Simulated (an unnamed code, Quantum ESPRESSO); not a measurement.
# Germanene in a normal electric field: screening length, field energy and the apparent permittivity of a supercell

## Problem

A free-standing sheet of germanene, one buckled layer of germanium atoms, lies in an electric field along its normal. Anyone who models a gated sheet needs to know how much of the applied voltage the layer removes and how its energy changes. A single number called "the dielectric constant" is tempting here, but it can mislead.

The dipole of one cell has been computed without field and in a weak field, with density-functional theory (PBEsol functional) and the atoms held where an earlier relaxation with another plane-wave code and another functional, PBE, had left them. The area A and the distance t in the table belong to that geometry; the runs [1] took them over as input and did not relax them. The field F is the one in the vacuum outside the layer.

| quantity | symbol | value | unit | origin |
| --- | --- | --- | --- | --- |
| dipole of a cell without field, counted along the field direction | p_0 | 0 | e Å | computed [1] |
| weak field in the vacuum | F_1 | 0.1000 | V/Å | computed [1] |
| dipole in that field | p_1 | 0.026586 | e Å | computed [1] |
| stronger field | F_3 | −0.2000 | V/Å | computed [1] |
| area of the cell | A | 14.16 | Å² | computed [1] |
| distance between the outer atomic planes | t | 0.6784 | Å | computed [1] |
| period of the supercell along the normal | c | 17.69 | Å | computed [1] |

[1] Computed: Quantum ESPRESSO 7.5, plane-wave DFT, PBEsol, GBRV ultrasoft pseudopotentials.

Constants: ε_0 = 8.8542×10⁻¹² F/m; e = 1.6022×10⁻¹⁹ C.

(a) Find the polarisability of a cell and the length of vacuum whose voltage drop the layer cancels. Compare this length with the distance between the two atomic planes.

(b) Predict the dipole, the potential step and the change of energy at the stronger, reversed field F₃.

(c) Find the permittivity that would be read off if the whole supercell were taken for a uniform material, and say why it does not belong to germanene.

(d) Judge whether holding the atoms spoils the result.

## Polarisability and screening length

The electrons settle where the energy is stationary, so a small change of field alters the energy only through the explicit coupling −pF. For a neutral slab this gives

dE/dF = −p(F),

whatever the functional. The one approximation is that the dipole is linear in the field:

p = p₀ + αF.

The weak-field run fixes the slope:

α = (p₁ − p₀)/F₁ = (0.026586 − 0) e Å / (0.1000 V/Å) = 0.2659 e Å²/V.

By Poisson's equation, a dipole layer steps the electrostatic potential by p/(ε₀A). The induced step opposes the outer voltage drop and cancels the part that would fall over a length

ℓ = α/(ε₀A).

In units that suit the dipole, the vacuum permittivity is

ε̃₀ = (8.8542×10⁻¹² F/m)/(1.6022×10⁻¹⁹ C) × 10⁻¹⁰ m/Å = 0.005526 e/(V Å),

and therefore

ℓ = 0.2659/(0.005526 × 14.16) Å = 3.398 Å.

This exceeds the distance between the atomic planes by

ℓ − t = 3.398 Å − 0.6784 Å = 2.72 Å.

The responding electron cloud thus extends well outside the nuclei. If germanene were a perfect conductor, ℓ would be the distance between its image planes, each about 1.4 Å beyond the nearest atoms. If it were a dielectric of thickness t_eff, then ℓ = t_eff(1 − 1/ε), and t_eff would have to be larger than ℓ. The value of ℓ alone cannot decide between these pictures. Nor does the missing gap decide it, since that concerns states that run along the layer, while the field pushes charge across it.

## Dipole, potential step and energy at the stronger field

The linear law gives

p₃ = p₀ + αF₃ = 0 + 0.2659 × (−0.2000) e Å = −0.05318 e Å.

The potential step is

ΔV = p₃/(ε₀A) = −0.05318/(0.005526 × 14.16) V = −0.680 V.

This is the electrostatic potential; the vacuum level of an electron steps the opposite way.

Integrating the force theorem from zero field gives

ΔE = −p₀F₃ − ½αF₃².

The first term is zero. Since e Å times V/Å is eV, the second gives

ΔE = −½ × 0.2659 × (−0.2000)² eV = −0.005318 eV = −5.318 meV per cell.

The length and the energy are both proportional to α. A relative error in the polarisability would therefore pass into both undiminished.

## What the supercell appears to be

Over one period c the mean field is F(1 − ℓ/c), while the displacement keeps its vacuum value ε₀F. Their ratio defines an apparent relative permittivity:

ε_cell = 1/(1 − ℓ/c) = 1/(1 − 3.398/17.69) = 1.24.

With more vacuum, ℓ stays the same and ε_cell falls towards one. Doubling c would remove more than half of its excess over one. The number describes the chosen box, and ℓ is the quantity to carry over when the same layer, with its atoms in the same places, is put in a box of another height.

## Holding the atoms

Inversion exchanges the two atoms of the cell. To first order in the field they must therefore feel equal forces, yet in a neutral cell these forces must add to zero. Each is zero, so at a given geometry α has no part that comes from atoms following the field.

Forces caused by the field begin at second order. Their scale is the pull on each face of a fully screening slab:

½ε₀F₃² = ½ × 8.8542×10⁻¹² × (−0.2000×10¹⁰)² Pa = 0.0177 GPa.

A single layer has no sharply defined faces, so this is only a scale, but it is tiny beside the stiffness of covalent bonds. Holding the atoms against the field therefore does little harm.

It does tie the result to one geometry. The atoms stand where PBE put them, and their rest positions in PBEsol will in general be different. A force that drives the two atomic planes together or apart can then remain even without field. Inversion allows it, because it is opposite on the two atoms, and the estimate above says nothing about its size. Relaxing the atoms with PBEsol could change t, and with it α, ℓ and the energy. No such relaxation enters here, so how much they would change stays open.

## Comparison with self-consistent runs

The reference values come from runs at the full field with a dipole correction, at the same level of theory and with the same atomic positions.

Computed dipole and energy, atoms held (computed: Quantum ESPRESSO 7.5, plane-wave DFT, PBEsol, GBRV ultrasoft pseudopotentials):

| field (V/Å) | dipole (e Å) | energy change (meV) |
| --- | --- | --- |
| 0 | 0 | 0 |
| 0.1000 | 0.02659 | −1.331 |
| 0.2000 | 0.05326 | −5.324 |
| −0.2000 | −0.05326 | −5.324 |

| quantity | estimate | reference | unit | estimate less reference |
| --- | --- | --- | --- | --- |
| dipole at the stronger field; reference: self-consistent run with a dipole correction | −0.05318 | −0.05326 (a) | e Å | +8.0×10⁻⁵ |
| change of energy; reference: difference of total energies | −5.318 | −5.324 (a) | meV | +0.0060 (+0.1 %) |

(a) Full calculation, as in [1].

Both estimates are slightly too small in magnitude, by less than 0.2 %. The difference in the dipole is larger than rounding, so a cubic term is worth testing. Inversion symmetry forbids a quadratic one, and for the same reason the row with reversed field adds no independent test.

Let p = αF(1 + βF²). Integration gives ΔE = −½αF²(1 + ½βF²). When the field doubles from F₁, the dipole ratio becomes about 2 + 6βF₁² and the energy ratio about 4 + 6βF₁², with the same excess in both. The table gives an excess of about 0.003 for the dipoles and none for the energies, and rounding can shift the energy ratio by only about 0.002. The two do not point to one cubic term. The remaining difference amounts to a few millionths of an electronvolt, and the result is best called agreement.

This agreement confirms linearity and the force theorem. It tests neither PBEsol nor the atomic positions taken from PBE, since both sides share them. The values of α and ℓ hold for that geometry.

## What the agreement says about germanene

A sheet with practically no gap still responds to a normal field as a bound, linearly polarisable object, at least up to 0.2 V/Å. Charge can flow freely along the layer but can only shift a short way across it.

The field also makes the two sublattices of the buckled layer inequivalent. In the full calculation, which leaves out spin–orbit coupling, this opens a gap that grows in proportion to the field and reaches roughly 0.02 eV at the stronger one. The total dipole nevertheless stays very nearly linear.

The linear law will fail in fields strong enough to draw electrons into the vacuum. A sheet charged by a gate needs a different treatment, since the fields on its two sides then differ, and a substrate would change the response itself.

Measured cost of this study's runs, whether or not they are used above (Ge, 2 atoms), on shared hosts:

| program | run | level | k-mesh | cutoff | hardware | runs | wall time |
| --- | --- | --- | --- | --- | --- | --- | --- |
| unnamed code | cell relaxation | PBE | 12×12×1 | 420 eV | 4 threads of Arm Neoverse V2 | 1 | 6.5 s |

Each time is that of one step. Some steps read the files of earlier runs, which need not all be listed here.
